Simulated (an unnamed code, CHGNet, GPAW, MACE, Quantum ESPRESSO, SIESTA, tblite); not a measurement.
# AlP(100) slab, H on both faces (108 atoms) in GPAW

Aim: run AlP(100) slab, H on both faces (108 atoms) in GPAW and see how near its forces come to a plane-wave reference.

Program: GPAW 26.7.0. Level of theory: the method is named at each step. Results are calculated unless marked as measured.

### Step 1. Set-up

The cell holds 108 atoms: 36 Al, 36 P and 36 H. Its edges and angles: a = 11.589 Å, b = 11.589 Å, c = 21.292 Å, α = 90.0°, β = 90.0°, γ = 90.0°. It derives from AlP (zinc-blende). Zinc-blende AlP (a = 5.463 Å), (100) slab of 8 atomic planes, 3 x 3 surface cells, H on the broken bonds of both faces, 10 Å of vacuum; displaced by a Gaussian of 0.02 Å. Then every atom was moved at random, 0.03 Å r.m.s. a Cartesian component (hydrogen 0.6 of that). Regions: slab, 72 atoms (36 Al and 36 P); hydrogen, 36 atoms (36 H). Vacuum lies along c.

The yardstick, on the same geometry:

```
method                 : Kohn-Sham DFT, PBE, SSSP efficiency 1.3.0 pseudopotentials, plane waves (Quantum ESPRESSO 7.5); sssp-pbe-1.3.0-efficiency, cutoffs 45/360 Ry, Γ point
r.m.s. force component : 0.6466 eV/Å
longest force          : 3.713 eV/Å
time                   : 7.6 min on 4 MPI ranks of Arm Neoverse V2, shared host
CPU time               : 30 min
```

### Step 2. PBE, LCAO dzp, h 0.2 Å

Method: Kohn-Sham DFT, PBE, PAW, atomic orbitals (dzp).

The input, run.py:

```python
import numpy as np
from ase.io import read
from gpaw import GPAW, FermiDirac

atoms = read("structure.xyz")
atoms.calc = GPAW(
    mode="lcao",
    basis="dzp",
    h=0.2,
    xc="PBE",
    kpts={"size": (1, 1, 1), "gamma": True},
    occupations=FermiDirac(0.05),
    maxiter=200,
    symmetry={"point_group": False},
    txt="gpaw.txt",
)
energy = atoms.get_potential_energy(force_consistent=True)
forces = atoms.get_forces()
print(f"energy {energy:.6f} eV")
print("forces (eV/A)")
for i, (a, f) in enumerate(zip(atoms, forces)):
    print(f"{i:4d} {a.symbol:2s} {f[0]:10.5f} {f[1]:10.5f} {f[2]:10.5f}")
print(f"Fermi level {atoms.calc.get_fermi_level():.4f} eV")
for k in range(len(atoms.calc.get_ibz_k_points())):
    for s in range(atoms.calc.get_number_of_spins()):
        e = atoms.calc.get_eigenvalues(kpt=k, spin=s)
        n = np.searchsorted(e, atoms.calc.get_fermi_level())
        print(f"k {k} spin {s} levels about the Fermi level:", np.round(e[max(n - 6, 0):n], 4).tolist(), "|", np.round(e[n:n + 6], 4).tolist())
```

The input, structure.xyz:

```xyz
108
Lattice="11.58877 0.00000 0.00000 0.00000 11.58877 0.00000 0.00000 0.00000 21.29230" Properties=species:S:1:pos:R:3 pbc="T T T"
Al 3.07705 1.97218 7.18189
P 3.13523 3.87725 5.82302
Al 1.15273 3.90994 9.86813
P 1.21983 1.92953 8.50968
Al 3.08273 1.94541 12.61292
P 3.06372 3.89105 11.29471
Al 1.12191 3.81131 15.45757
P 1.18588 1.97994 14.03205
Al 3.09861 5.77700 7.14101
P 3.09096 7.76876 5.81024
Al 1.17777 7.73226 9.91157
P 1.17359 5.84225 8.52927
Al 3.07241 5.85465 12.66934
P 3.09200 7.70560 11.23637
Al 1.15737 7.71430 15.33897
P 1.21624 5.86114 13.99479
Al 3.08377 9.63792 7.19446
P 3.10081 11.54508 5.78043
Al 1.15030 11.57405 9.96480
P 1.16305 9.69088 8.55631
Al 3.13975 9.69760 12.68702
P 3.12086 0.00997 11.33410
Al 1.18275 11.57567 15.40902
P 1.15691 9.74268 13.97478
Al 6.97273 1.98620 7.12802
P 7.00912 3.83252 5.77618
Al 5.01678 3.85373 9.97757
P 5.00334 1.95456 8.56760
Al 6.94353 1.94691 12.65827
P 6.92649 3.92164 11.25958
Al 4.99198 3.83449 15.38007
P 4.97842 1.91342 13.99628
Al 6.93159 5.82996 7.25429
P 6.92255 7.71024 5.84963
Al 5.04169 7.76494 9.90198
P 4.95826 5.78430 8.50713
Al 6.93066 5.77016 12.66807
P 6.96056 7.74802 11.34326
Al 5.06649 7.73017 15.41541
P 5.07380 5.86658 14.03184
Al 6.88570 9.70003 7.15741
P 6.97146 11.58019 5.86347
Al 5.06035 0.00232 9.88921
P 5.02188 9.62946 8.55972
Al 6.98606 9.56328 12.66253
P 6.99707 0.05586 11.30408
Al 5.03996 0.00058 15.40519
P 4.96799 9.71637 14.07229
Al 10.89414 1.88086 7.16912
P 10.88869 3.86625 5.87540
Al 8.85115 3.82777 9.88027
P 8.95453 1.93857 8.57271
Al 10.82345 1.96233 12.68233
P 10.88186 3.83055 11.33964
Al 8.86506 3.86346 15.37155
P 8.86668 1.89279 14.02311
[... 48 atom lines left out ...]
H 9.70594 11.58158 5.00688
H 0.42832 0.00684 5.05032
H 10.13218 0.02410 16.29138
H 7.55901 11.57475 16.25135
```

On the command line:

```bash
> OMP_NUM_THREADS=1 python run.py > output.txt
```

What it wrote:

```text
energy -449.207750 eV
forces (eV/A)
   0 Al    0.67149   -0.56199   -0.02504
   1 P    -1.53795   -0.16826    0.53382
   2 Al    0.14208   -0.34924    0.56814
   3 P    -0.49492   -0.12800    0.21677
   4 Al   -0.14046    0.24836    0.52722
   5 P     0.03016    0.14284   -0.48446
   6 Al    1.39449    0.84671   -1.57653
   7 P    -0.13251   -0.68632   -0.36974
   8 Al   -0.29722    0.43931    0.39118
   9 P    -0.97456   -0.51719    1.38418
  10 Al   -0.46177    0.18962    0.50012
  11 P     0.20230   -0.14340   -0.67249
  12 Al    0.81456   -0.35314    0.06680
  13 P     0.23911    0.78476   -0.02384
  14 Al    0.17306    0.81501    0.03094
  15 P    -1.04249   -1.08393   -0.08044
  16 Al    0.09060    0.37519    0.41228
  17 P    -0.18561    0.43290    2.24527
  18 Al    0.45300    0.36549    0.20502
  19 P     0.14225   -0.19461   -0.36788
  20 Al   -0.52676   -0.55767   -0.23309
  21 P    -0.01903   -0.09262   -1.22446
  22 Al   -0.67281    0.58185   -0.75162
  23 P     0.23215   -0.81622   -0.04650
[...]
100 H    -0.59447   -0.01993   -0.82222
 101 H     1.14129   -0.02463   -1.40496
 102 H     0.05092    0.02212    0.41672
 103 H     0.40849   -0.01194    0.71524
 104 H    -2.43144   -0.07578   -2.29341
 105 H     0.70300   -0.05859   -1.08124
 106 H     0.37633    0.00564    0.65484
 107 H     0.20221   -0.04287    0.25668
Fermi level 2.0445 eV
k 0 spin 0 levels about the Fermi level: [0.1869, 0.4496, 0.5097, 1.4858, 2.0341, 2.0378] | [2.0751, 2.114, 2.1192, 2.1672, 2.1917, 2.2203]
```

gpaw.txt:

```text
Input parameters:
  mode=LCAO(),
  basis={'default': 'dzp'},
  h=0.2,
  kpts=MonkhorstPack(size=(1, 1, 1), gamma=True),
  maxiter=200,
  occupations=Occupations(name='fermi-dirac', width=0.05, fixmagmom=False),
  symmetry=Symmetry(point_group=False),
  xc=XC(name='PBE')
Unit cell  # Å
| periodic |         x |         y |         z |   lengths |    angles |
|----------|-----------|-----------|-----------|-----------|-----------|
|      yes | 11.588770 |  0.000000 |  0.000000 | 11.588770 | 90.000000 |
|      yes |  0.000000 | 11.588770 |  0.000000 | 11.588770 | 90.000000 |
|      yes |  0.000000 |  0.000000 | 21.292300 | 21.292300 | 90.000000 |
Number of symmetries: 1
Symmetry operations  # r_c * U_cc + t_c -> r_c
|   | kind |            matrix            |
|---|------|------------------------------|
| 0 |  E   |  1, 0, 0,  0, 1, 0,  0, 0, 1 |
BZ-sampling:
  Number of BZ points: 1
  Number of IBZ points: 1
  Monkhorst-Pack size: [1, 1, 1]
  Monkhorst-Pack shift: [0, 0, 0]
[... lines left out ...]
  Fermi-Dirac:
[... lines left out ...]
    Stencil: 6*3+1=19 point O(h^6) finite-difference Laplacian
xc functional:
  name: PBE with 2 nearest neighbor stencil
interpolation: tri-quintic # 5. degree polynomial
convergence criteria:
- Maximum [total energy] change in last 3 cyles: 0.0005 eV / valence electron
- Maximum integral of absolute [dens]ity change: 0.0001 electrons / valence electron
- Maximum integral of absolute [eigenst]ate change: 4e-08 eV^2 / valence electron
maximum number of iterations: 200
SCF iterations
|iter     |      energy | eigst |  dens |
|---------|-------------|-------|-------|
|iter:   1| -468.292054 |      c|       |
|iter:   2| -461.020231 |      c| -0.76 |
|iter:   3| -458.304056 |      c| -0.79 |
|iter:   4| -462.449614 |      c| -1.15 |
[...]
|iter:  10| -449.276481c|      c| -1.87 |
|iter:  11| -449.315438c|      c| -1.96 |
|iter:  12| -449.034690 |      c| -2.07 |
|iter:  13| -449.035570 |      c| -2.52 |
|iter:  14| -449.038222c|      c| -2.58 |
[...]
|iter:  19| -449.020926c|      c| -3.89 |
|iter:  20| -449.020725c|      c| -4.00 |
|iter:  21| -449.020722c|      c| -4.42c|
Converged in 21 steps
Energy contributions relative to reference atoms: (reference = -573077.775090)
Energy contributions:
  Kinetic:         720.105486
  Coulomb:        -640.775824
  Zero:             -0.743010
  External:          0.000000
  Xc:             -527.420347
  Entropy:          -0.374054
  Spinorbit:         0.000000
  ----------------------------
  Free energy:    -449.207750
  Extrapolated:   -449.020722
dipole moment: (68.151629, 28.498885, -5.440304)  # |e|*Ang
Fermi level: 2.045
Eigenvalues  # (at kpt = [0.000, 0.000, 0.000])
| band index |      eig [eV] | occ [0-2] |
|------------|---------------|-----------|
|          0 |       -12.957 |     2.000 |
|        ... |               |           |
|        154 |         0.134 |     2.000 |
|        155 |         0.186 |     2.000 |
[...]
|        169 |         2.306 |     0.011 |
|        ... |               |           |
|        198 |         3.932 |     0.000 |
Gap: 0.037 eV
Transition (v -> c):
  (s=0, k=0, n=161, [0.00, 0.00, 0.00]) -> (s=0, k=0, n=162, [0.00, 0.00, 0.00])
No difference between direct/indirect transitions
```

Banners, paths, timers and routine set-up lines are dropped from the logs unmarked, and long logs keep their key lines alone; longer cuts are marked.

Compared with the plane-wave run:

```yaml
r_m_s_force_component: 0.7014 eV/Å
r_m_s_difference_of_force_components: 108.2 meV/Å
longest_difference_of_force_vectors: 488 meV/Å
force_difference_over_r_m_s_force: 16.73 %
slope_of_forces_against_the_reference_s: 1.075
correlation_of_force_components: 0.9904
```

Length of the force difference by element (eV/Å):

| element | atoms | mean | most |
| --- | --- | --- | --- |
| Al | 36 | 0.052 | 0.097 |
| H | 36 | 0.20 | 0.49 |
| P | 36 | 0.12 | 0.44 |

The surroundings of P56, picked at random, nearest first, numbered as they follow in the input and with coordinates relative to it.

```csv
atom,x,y,z,distance (Å),bonds,Fx,Fy,Fz (eV/Å)
P56,0.00,0.00,0.00,0.00,4,0.07,0.53,-0.44
Al71,0.04,-1.93,1.32,2.34,4,-0.48,0.22,-0.07
Al29,-1.92,0.05,-1.36,2.36,4,-0.10,0.36,0.23
Al53,1.96,0.07,-1.34,2.37,4,0.03,-0.64,0.42
Al55,0.00,1.97,1.35,2.39,4,0.56,0.01,0.10
H107,1.27,-1.87,2.27,3.20,1,0.38,0.01,0.65
H108,-1.31,-1.91,2.23,3.21,1,0.20,-0.04,0.26
H99,-1.28,1.98,2.32,3.31,1,0.05,0.03,0.27
H100,1.31,1.94,2.35,3.32,1,-0.61,0.02,-0.08
```

Atoms are counted from 1 here, from 0 in the log.

Forces lie 17 % from the reference's.

### Step 3. PBE, LCAO sz(dzp), h 0.2 Å

Method: Kohn-Sham DFT, PBE, PAW, atomic orbitals (sz(dzp)).

Changes to run.py since step 2:

```diff
@@ -7,3 +7,3 @@
     mode="lcao",
-    basis="dzp",
+    basis="sz(dzp)",
     h=0.2,
```

structure.xyz is that of step 2.

What it wrote:

```text
energy -388.736410 eV
forces (eV/A)
   0 Al    0.82307   -0.83459   -0.03954
   1 P    -1.91825   -0.15393    1.96661
   2 Al    0.17641   -0.44855    0.67832
   3 P    -0.57317   -0.11930    0.31499
   4 Al   -0.21377    0.30048    0.70880
   5 P    -0.01279    0.23644   -0.56012
   6 Al    1.52730    1.08030   -1.64038
   7 P    -0.09577   -0.83679   -0.49274
   8 Al   -0.40255    0.53046    0.55350
   9 P    -1.35026   -0.40697    3.24824
  10 Al   -0.56338    0.22707    0.58279
  11 P     0.33930   -0.15010   -0.84953
[...]
103 H     0.73238   -0.03324    0.90915
 104 H    -5.48331   -0.21778   -3.73904
 105 H     3.30783   -0.12441   -2.13825
 106 H     0.82313    0.03005    0.92080
 107 H     0.08292   -0.04415    0.43177
Fermi level 1.6196 eV
k 0 spin 0 levels about the Fermi level: [-0.2391, -0.0018, 0.061, 1.4199, 1.5709, 1.5789] | [1.6748, 1.6985, 1.7147, 1.7696, 1.9377, 1.9685]
```

gpaw.txt:

```text
Input parameters:
  mode=LCAO(),
  basis={'default': 'sz(dzp)'},
  h=0.2,
  kpts=MonkhorstPack(size=(1, 1, 1), gamma=True),
  maxiter=200,
  occupations=Occupations(name='fermi-dirac', width=0.05, fixmagmom=False),
  symmetry=Symmetry(point_group=False),
  xc=XC(name='PBE')
[... lines left out ...]
  Fermi-Dirac:
[... lines left out ...]
convergence criteria:
- Maximum [total energy] change in last 3 cyles: 0.0005 eV / valence electron
[... lines left out ...]
Converged in 21 steps
[... lines left out ...]
  Free energy:    -388.736410
[... lines left out ...]
Fermi level: 1.620
[... lines left out ...]
|          0 |       -14.425 |     2.000 |
|        ... |               |           |
|        154 |        -0.315 |     2.000 |
|        155 |        -0.268 |     2.000 |
[...]
|        169 |         2.217 |     0.000 |
|        ... |               |           |
|        198 |         4.465 |     0.000 |
Gap: 0.096 eV
Transition (v -> c):
  (s=0, k=0, n=161, [0.00, 0.00, 0.00]) -> (s=0, k=0, n=162, [0.00, 0.00, 0.00])
No difference between direct/indirect transitions
```

Compared with the plane-wave run:

* r.m.s. force component: 1.229 eV/Å
* r.m.s. difference of force components: 818.4 meV/Å
* longest difference of force vectors: 3861 meV/Å
* force difference over r.m.s. force: 126.6 %
* slope of forces against the reference's: 1.505
* correlation of force components: 0.7918

This is a coarse setting, run to see what it loses.

Against the first run (17 %), the force difference from the reference is 127 %, with 324 basis functions against 1116: the smaller basis costs accuracy.

### Step 4. LDA, LCAO dzp, h 0.2 Å

Method: Kohn-Sham DFT, LDA, PAW, atomic orbitals (dzp).

Changes to run.py since step 3:

```diff
@@ -7,5 +7,5 @@
     mode="lcao",
-    basis="sz(dzp)",
+    basis="dzp",
     h=0.2,
-    xc="PBE",
+    xc="LDA",
     kpts={"size": (1, 1, 1), "gamma": True},
```

structure.xyz is that of step 3.

What it wrote:

```text
energy -489.114852 eV
forces (eV/A)
   0 Al    0.65412   -0.56800    0.01099
   1 P    -1.53021   -0.15284    0.80859
   2 Al    0.14334   -0.33671    0.54667
   3 P    -0.47757   -0.10928    0.20688
   4 Al   -0.13205    0.23608    0.47378
   5 P     0.03499    0.12883   -0.45819
   6 Al    1.37234    0.78989   -1.84128
   7 P    -0.13116   -0.65970   -0.34363
   8 Al   -0.27941    0.43584    0.41000
   9 P    -0.97897   -0.49815    1.68058
  10 Al   -0.43429    0.17279    0.46354
  11 P     0.18202   -0.13772   -0.63017
  12 Al    0.77021   -0.33945    0.01891
  13 P     0.22526    0.74754   -0.01980
  14 Al    0.17138    0.77519   -0.27031
  15 P    -0.99645   -1.02199   -0.07365
  16 Al    0.09580    0.37843    0.41520
  17 P    -0.15936    0.40229    2.51236
  18 Al    0.43591    0.34576    0.17255
  19 P     0.12931   -0.20050   -0.34178
  20 Al   -0.51044   -0.51795   -0.25454
  21 P    -0.02190   -0.08404   -1.15059
  22 Al   -0.65367    0.55675   -1.04205
  23 P     0.22798   -0.78170   -0.04072
[...]
100 H    -0.77823   -0.01451   -0.83609
 101 H     1.27007   -0.02254   -1.40355
 102 H    -0.08586    0.01801    0.39474
 103 H     0.52140   -0.01272    0.68882
 104 H    -2.63068   -0.07501   -2.28001
 105 H     0.93990   -0.06204   -1.06196
 106 H     0.49662    0.01138    0.63494
 107 H     0.09368   -0.03944    0.23631
Fermi level 1.8514 eV
k 0 spin 0 levels about the Fermi level: [-0.0091, 0.2371, 0.2969, 1.312, 1.8446, 1.8482] | [1.8851, 1.9073, 1.9323, 1.9718, 1.9966, 2.015]
```

gpaw.txt:

```text
Input parameters:
  mode=LCAO(),
  basis={'default': 'dzp'},
  h=0.2,
  kpts=MonkhorstPack(size=(1, 1, 1), gamma=True),
  maxiter=200,
  occupations=Occupations(name='fermi-dirac', width=0.05, fixmagmom=False),
  symmetry=Symmetry(point_group=False),
  xc=XC(name='LDA')
Unit cell  # Å
| periodic |         x |         y |         z |   lengths |    angles |
[... lines left out ...]
  Fermi-Dirac:
[... lines left out ...]
convergence criteria:
- Maximum [total energy] change in last 3 cyles: 0.0005 eV / valence electron
[... lines left out ...]
Converged in 21 steps
[... lines left out ...]
  Free energy:    -489.114852
  Extrapolated:   -488.922411
dipole moment: (68.040224, 28.631345, -5.130309)  # |e|*Ang
Fermi level: 1.851
Eigenvalues  # (at kpt = [0.000, 0.000, 0.000])
| band index |      eig [eV] | occ [0-2] |
|------------|---------------|-----------|
|          0 |       -13.025 |     2.000 |
|        ... |               |           |
|        154 |        -0.070 |     2.000 |
|        155 |        -0.037 |     2.000 |
[...]
|        169 |         2.089 |     0.017 |
|        ... |               |           |
|        198 |         3.626 |     0.000 |
Gap: 0.037 eV
Transition (v -> c):
  (s=0, k=0, n=161, [0.00, 0.00, 0.00]) -> (s=0, k=0, n=162, [0.00, 0.00, 0.00])
No difference between direct/indirect transitions
```

Against the reference:

```yaml
r_m_s_force_component: 0.7193 eV/Å
r_m_s_difference_of_force_components: 167.4 meV/Å
longest_difference_of_force_vectors: 733.1 meV/Å
force_difference_over_r_m_s_force: 25.9 %
slope_of_forces_against_the_reference_s: 1.085
correlation_of_force_components: 0.9756
```

Against the first run (17 %), the force difference from the reference is 26 %; the model has changed, so this is no error of the program alone.

[end of part 1 of 2]

[Also dropped from logs without a mark: logging warnings of Python, and SIESTA's first energy breakdown and zero terms.]

[Logs are printed without paths, hosts, clocks, repeated set-up lines and the standing remarks that a program may print on its own settings, such as how far it seeks lower states.]

[Hosts, paths, dates, database ids (printed as entryN), source tags and the programs' standing remarks are cut or masked in the printed files.]
